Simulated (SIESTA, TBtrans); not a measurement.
# Transport through 5 atomic layers of CdS(001), S-terminated, between Ag(100) leads (relaxed at zero bias, lead layers held), part 2 of 2

Which level of theory is enough for the transmission of 5 atomic layers of CdS(001), S-terminated, between Ag(100) leads (relaxed at zero bias, lead layers held)? The current runs along the third cell vector; the first and last atoms are layers of the leads.

SIESTA 5.4.2 and TBtrans 5.4.2; PBE, numerical atomic orbitals (DZP), PseudoDojo norm-conserving files converted to PSML; other levels are named step by step (the session's first sound run).

So far, transmission at the Fermi level: step 5 (transmission at zero bias, case PBE, DZP, periodic) 0.0362. Also open channels of the lead: step 5 1.84.

### Step 6. The junction at zero bias, case basis SZP

This step: PBE, numerical atomic orbitals (SZP), PseudoDojo norm-conserving files converted to PSML; periodic run of the junction (SIESTA 5.4.2).

Changed here: basis SZP. A smaller basis is cheaper as a rule and a larger one more complete; the conductance shows what that is worth. The electrode was run again at this level first.

DEV.fdf reads:

```
SystemLabel DEV
NumberOfAtoms 31
NumberOfSpecies 3
%block ChemicalSpeciesLabel
  1 47 Ag
  2 16 S
  3 48 Cd
%endblock ChemicalSpeciesLabel
LatticeConstant 1.0 Ang
%block LatticeVectors
  4.150000 0.000000 0.000000
  0.000000 4.150000 0.000000
  0.000000 0.000000 33.970360
%endblock LatticeVectors
AtomicCoordinatesFormat Ang
%block AtomicCoordinatesAndAtomicSpecies
  0.000000 0.000000 1.037500 1
  2.075000 2.075000 1.037500 1
  2.075000 0.000000 3.112500 1
  0.000000 2.075000 3.112500 1
  0.000000 0.000000 5.187500 1
  2.075000 2.075000 5.187500 1
  2.075000 0.000000 7.262500 1
  0.000000 2.075000 7.262500 1
  -0.000000 -0.000000 9.286349 1
  2.075000 2.075000 9.300176 1
  2.075000 0.000000 11.270315 1
  0.000000 2.075000 11.441017 1
  -0.000000 0.000000 13.052610 2
  2.075000 0.000000 14.529160 3
  2.075000 2.075000 15.948256 2
  0.000000 2.075000 17.363878 3
  0.000000 0.000000 18.842721 2
  2.075000 -0.000000 20.453989 1
  0.000000 2.075000 20.622319 1
  0.000000 0.000000 22.611972 1
  2.075000 2.075000 22.598406 1
  2.075000 0.000000 24.646539 1
  0.000000 2.075000 24.647233 1
  0.000000 0.000000 26.707860 1
  2.075000 2.075000 26.707860 1
  2.075000 0.000000 28.782860 1
  0.000000 2.075000 28.782860 1
  0.000000 0.000000 30.857860 1
  2.075000 2.075000 30.857860 1
  2.075000 0.000000 32.932860 1
  0.000000 2.075000 32.932860 1
%endblock AtomicCoordinatesAndAtomicSpecies
XC.Functional GGA
XC.Authors PBE
PAO.BasisSize SZP
PAO.EnergyShift 0.01 Ry
PAO.SplitNorm 0.15
Mesh.Cutoff 300 Ry
ElectronicTemperature 300 K
Spin non-polarized
MaxSCFIterations 200
SCF.MustConverge true
SCF.DM.Tolerance 0.0001
SCF.H.Tolerance 0.001 eV
SCF.Mixer.Method Pulay
SCF.Mixer.Weight 0.05
SCF.Mixer.History 10
WriteMullikenPop 1
%block kgrid.MonkhorstPack
  6 0 0 0.0
  0 6 0 0.0
  0 0 2 0.0
%endblock kgrid.MonkhorstPack
%block TS.Elecs
  Left
  Right
%endblock TS.Elecs
%block TS.Elec.Left
  HS ELEC.TSHS
  DM-init bulk
  chemical-potential Left
  semi-inf-direction -A3
  electrode-position 1
  bulk true
  Eta 0.0001 eV
  Out-of-core true
  tbt.Out-of-core false
%endblock TS.Elec.Left
%block TS.Elec.Right
  HS ELEC.TSHS
  DM-init bulk
  chemical-potential Right
  semi-inf-direction +A3
  electrode-position end -1
  bulk true
  Eta 0.0001 eV
  Out-of-core true
  tbt.Out-of-core false
%endblock TS.Elec.Right
%block TS.ChemPots
  Left
  Right
%endblock TS.ChemPots
%block TS.ChemPot.Left
  mu V/2
  contour.eq
    begin
      C-Left
      T-Left
    end
%endblock TS.ChemPot.Left
%block TS.Contour.C-Left
  part circle
  from -130.0 eV + V/2 to -10 kT + V/2
  points 40
  method g-legendre
%endblock TS.Contour.C-Left
%block TS.Contour.T-Left
  part tail
  from prev to inf
  points 10
  method g-fermi
%endblock TS.Contour.T-Left
%block TS.ChemPot.Right
  mu -V/2
  contour.eq
    begin
      C-Right
      T-Right
    end
%endblock TS.ChemPot.Right
%block TS.Contour.C-Right
  part circle
  from -130.0 eV - V/2 to -10 kT - V/2
  points 40
  method g-legendre
%endblock TS.Contour.C-Right
%block TS.Contour.T-Right
  part tail
  from prev to inf
  points 10
  method g-fermi
%endblock TS.Contour.T-Right
TS.Elecs.Neglect.Principal true
TS.Contours.Eq.Pole 2.5 eV
%block TS.Contours.nEq
  neq
%endblock TS.Contours.nEq
%block TS.Contour.nEq.neq
  part line
  from -|V|/2 - 5 kT to |V|/2 + 5 kT
  delta 0.02 eV
  method mid-rule
%endblock TS.Contour.nEq.neq
Diag.ParallelOverK true
SaveElectrostaticPotential true
DM.UseSaveDM true
SolutionMethod diagon
TS.HS.Save true
```

Started as:

```
$ OMP_NUM_THREADS=1 mpirun -n 4 siesta DEV.fdf > szp.scf0.out
```

It took 80 s on 4 MPI ranks of Intel Xeon Platinum 8488C (Sapphire Rapids), shared host; peak memory 1.1 GiB.

Numbers from this step:

* free energy: -120079.1943 eV
* Fermi energy: -2.342 eV
* orbitals: 391
* lead step: -0.02299 eV

Counted from each run's Fermi level, the end layer's on-site energies lie 0.023 eV from those of the bulk electrode, a small step on average. The largest force on an atom between the electrode layers is 0.31 eV/Å.

### Step 7. Transmission at zero bias, case basis SZP

This step: PBE, numerical atomic orbitals (SZP), PseudoDojo norm-conserving files converted to PSML; Hamiltonian of the periodic cell between leads' self-energies (TBtrans 5.4.2).

TBT.fdf reads:

```
TS.Voltage 0 eV
TBT.HS DEV.TSHS
%block TBT.k
  12 0 0 0.0
  0 12 0 0.0
  0 0 1 0.0
%endblock TBT.k
%block TBT.Contour.line
  from -1.02 eV to 1.02 eV
  delta 0.04 eV
  method mid-rule
%endblock TBT.Contour.line
TBT.T.Bulk true
TBT.DOS.Gf true
TBT.T.Eig 0
TBT.Elecs.Eta 0.0001 eV
%include DEV.fdf
```

Started as:

```
$ OMP_NUM_THREADS=1 mpirun -n 4 tbtrans TBT.fdf > szp.tbt0.out
```

It took 90 s on 4 MPI ranks; peak memory 0.22 GiB.

Numbers from this step:

| Property | Result |
| --- | --- |
| transmission at the Fermi level | 0.03010 |
| conductance | 0.03014 G₀ |
| conductance per area | 1.36e13 S/m² |

One spin. Table of transmission by energy, zero at the Fermi level:

| energy (eV) | transmission |
| --- | --- |
| -1.000 | 0.0656 |
| -0.960 | 0.0702 |
| -0.920 | 0.0580 |
| -0.880 | 0.0528 |
| -0.800 | 0.0463 |
| -0.720 | 0.0425 |
| -0.640 | 0.0394 |
| -0.600 | 0.0381 |
| -0.520 | 0.0359 |
| -0.440 | 0.0342 |
| -0.360 | 0.0329 |
| -0.320 | 0.0323 |
| -0.240 | 0.0314 |
| -0.160 | 0.0307 |
| -0.120 | 0.0305 |
| -0.040 | 0.0302 |
| 0.000 | 0.0301 |
| 0.040 | 0.0301 |
| 0.120 | 0.0301 |
| 0.160 | 0.0303 |
| 0.240 | 0.0315 |
| 0.320 | 0.0331 |
| 0.360 | 0.0339 |
| 0.440 | 0.0362 |
| 0.520 | 0.0385 |
| 0.600 | 0.0410 |
| 0.640 | 0.0424 |
| 0.720 | 0.0455 |
| 0.800 | 0.0491 |
| 0.880 | 0.0538 |
| 0.920 | 0.0564 |
| 1.000 | 0.0622 |

The conductance is 0.0301 G0, 17 % under that of the case PBE, DZP, periodic. Per area that is a resistance of 0.0738 Ω µm².

### Step 8. The ladder of levels

This step: transmission of one junction over levels of basis, functional and code, with cost (SIESTA post-processed).

The levels are set side by side. They share one geometry, unless a row names other leads, so they differ by the settings that each row names.

Times from shared hosts. Ladder, by row:

| level | program | T at E_F, sum over listed spins | conductance (G0) | r.m.s. of T(E) from the first row | core-minutes, all zero-bias steps |
| --- | --- | --- | --- | --- | --- |
| PBE, DZP, periodic | TBtrans | 0.03624 | 0.03629 | 0 | 29.52 |
| basis SZP | TBtrans | 0.0301 | 0.03014 | 0.01304 | 12.13 |

1e-10 stands for smaller values and for energies where a level's lead has no channel. Table of transmission by energy, zero at the Fermi level:

| energy (eV) | PBE, DZP, periodic | basis SZP |
| --- | --- | --- |
| -1.000 | 0.0879 | 0.0656 |
| -0.960 | 0.0870 | 0.0702 |
| -0.880 | 0.0614 | 0.0528 |
| -0.840 | 0.0565 | 0.0492 |
| -0.800 | 0.0533 | 0.0463 |
| -0.720 | 0.0486 | 0.0425 |
| -0.680 | 0.0467 | 0.0409 |
| -0.640 | 0.0450 | 0.0394 |
| -0.560 | 0.0423 | 0.0369 |
| -0.520 | 0.0412 | 0.0359 |
| -0.440 | 0.0394 | 0.0342 |
| -0.400 | 0.0386 | 0.0335 |
| -0.360 | 0.0380 | 0.0329 |
| -0.280 | 0.0371 | 0.0318 |
| -0.240 | 0.0367 | 0.0314 |
| -0.200 | 0.0365 | 0.0310 |
| -0.120 | 0.0362 | 0.0305 |
| -0.080 | 0.0361 | 0.0303 |
| -0.040 | 0.0361 | 0.0302 |
| 0.000 | 0.0362 | 0.0301 |
| 0.040 | 0.0364 | 0.0301 |
| 0.080 | 0.0366 | 0.0301 |
| 0.120 | 0.0369 | 0.0301 |
| 0.200 | 0.0388 | 0.0304 |
| 0.240 | 0.0398 | 0.0315 |
| 0.280 | 0.0409 | 0.0323 |
| 0.360 | 0.0443 | 0.0339 |
| 0.400 | 0.0460 | 0.0354 |
| 0.440 | 0.0476 | 0.0362 |
| 0.520 | 0.0514 | 0.0385 |
| 0.560 | 0.0534 | 0.0397 |
| 0.640 | 0.0581 | 0.0424 |
| 0.680 | 0.0607 | 0.0438 |
| 0.720 | 0.0636 | 0.0455 |
| 0.800 | 0.0703 | 0.0491 |
| 0.840 | 0.0743 | 0.0514 |
| 0.880 | 0.0786 | 0.0538 |
| 0.960 | 0.0884 | 0.0592 |
| 1.000 | 0.0939 | 0.0622 |

### Step 9. Outcome

```yaml
conductance_pbe_dzp_periodic: 0.0363 G₀
conductance_basis_szp: 0.0301 G₀
largest_force_component_left_on_a_free_atom_in_the_relaxation_shown_at_its_settings: 0.0725 eV/Å
```

What this shows: The conductance is 0.0363 G0 by PBE, DZP, periodic and spans 0.0301 (basis SZP) to 0.0363 G0 (PBE, DZP, periodic) over the 2 levels of the ladder counted here; side tests aren't counted. So the choice matters moderately. In the case PBE, DZP, periodic the junction passes 2.0 % of what the lead's channels allow. Among rungs that give a conductance the cost spans 12 to 30 core-minutes on shared hosts, where costs within about 30 % count as alike and the number of cycles enters too; no other level comes within 10 % of the conductance by PBE, DZP, periodic. The transverse mesh and the energy step were not refined, so the conductance is not shown to be converged. The barrier is strained to the lead's lattice, with one termination and registry; semilocal functionals give it too small a gap. Of the session's 8 records, 1 is not shown: repeated electrode runs and relaxations, cycles of the same form as earlier ones, some side tests of settings, or summaries that rest on unsound runs.

[Logs are printed without paths, hosts, clocks, repeated set-up lines and the standing remarks that a program may print on its own settings, such as how far it seeks lower states.]

[Hosts, paths, dates, database ids (printed as entryN), source tags and the programs' standing remarks are cut or masked in the printed files.]
